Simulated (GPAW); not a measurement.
# CO/Mo(100): dipole along the normal against field, fitted and tested on a withheld row

System: CO/Mo(100), 5 Mo, 1 C and 1 O in the cell. Cell as run: a = 3.150, b = 3.150, c = 27.136 Å, angles 90.0, 90.0, 90.0°, 7 atoms. From the study “Screening of a field by CO/Mo(100)”.

Method: GPAW, PAW setups; slab in vacuum, relaxation; induced dipole against applied field (GPAW 26.7.0). Settings shared by all rows: cutoff 500 eV. The in-plane lattice was kept as typed, which isn't the functional's own and leaves some strain; spin-orbit coupling and temperature are left out.

The table, with one value held back:

| field (V/Å) | dipole along the normal (e·Å) |
| --- | --- |
| -0.2 | -0.2453 |
| -0.1 | ? |
| -0.05 | -0.1515 |
| 0 | -0.1208 |
| 0.05 | -0.0887 |
| 0.1 | -0.0572 |
| 0.2 | 0.0060 |
| 0.3 | 0.0694 |

Q: Choose a law, fit it, and give the withheld dipole along the normal (field = -0.1 V/Å).

**Law.** In a weak field the induced dipole is proportional to the field, so the points should lie on a straight line whose intercept is the permanent dipole. In symbols, p = c0 + c1 F, with dipole along the normal in e·Å.

**Fit.** Least squares on 7 rows: the means are 0.0571429 for F and -0.0840143 for the value; the sums about the means are Sxx = 0.162143 and Sxy = 0.102106. So c1 = Sxy/Sxx = 0.629727 and c0 = -0.0840143 − c1 × 0.0571429 = -0.119999.

| field (V/Å) | computed | fit | computed − fit |
| --- | --- | --- | --- |
| -0.2 | -0.2453 | -0.24594 | 0.00064 |
| -0.05 | -0.1515 | -0.15149 | -0.00001 |
| 0 | -0.1208 | -0.12000 | -0.00080 |
| 0.05 | -0.0887 | -0.08851 | -0.00019 |
| 0.1 | -0.0572 | -0.05703 | -0.00017 |
| 0.2 | 0.0060 | 0.00595 | 0.00005 |
| 0.3 | 0.0694 | 0.06892 | 0.00048 |

The slope, 0.63 e Å²/V, is the response of the cell; times 14.40 eV Å it is a polarisability volume α of 9.07 Å³. Over the cell's area of 9.922 Å², 4πα/A = 11.5 Å, which in a slab model is d (1 − 1/ε).

**Prediction.** At field = -0.1 V/Å the law predicts -0.18297 e·Å. The computed value is -0.1828 e·Å, 0.00017 above the prediction (0.1 % of it). The row lies between fitted rows, so this is an interpolation. The miss is smaller than the rms residual of the fit, 0.00044.

Wall times in the study that this comes from, which may hold more runs than are used here (GPAW, whole script, PBE, Mo5CO, 7 atoms, k-mesh 10×10, cutoff 500 eV): 8 runs, 12 to 19 min each, on 1 thread of Arm Neoverse V1, shared host.

[Hosts, paths, dates, database ids (printed as entryN), source tags and the programs' standing remarks are cut or masked in the printed files.]
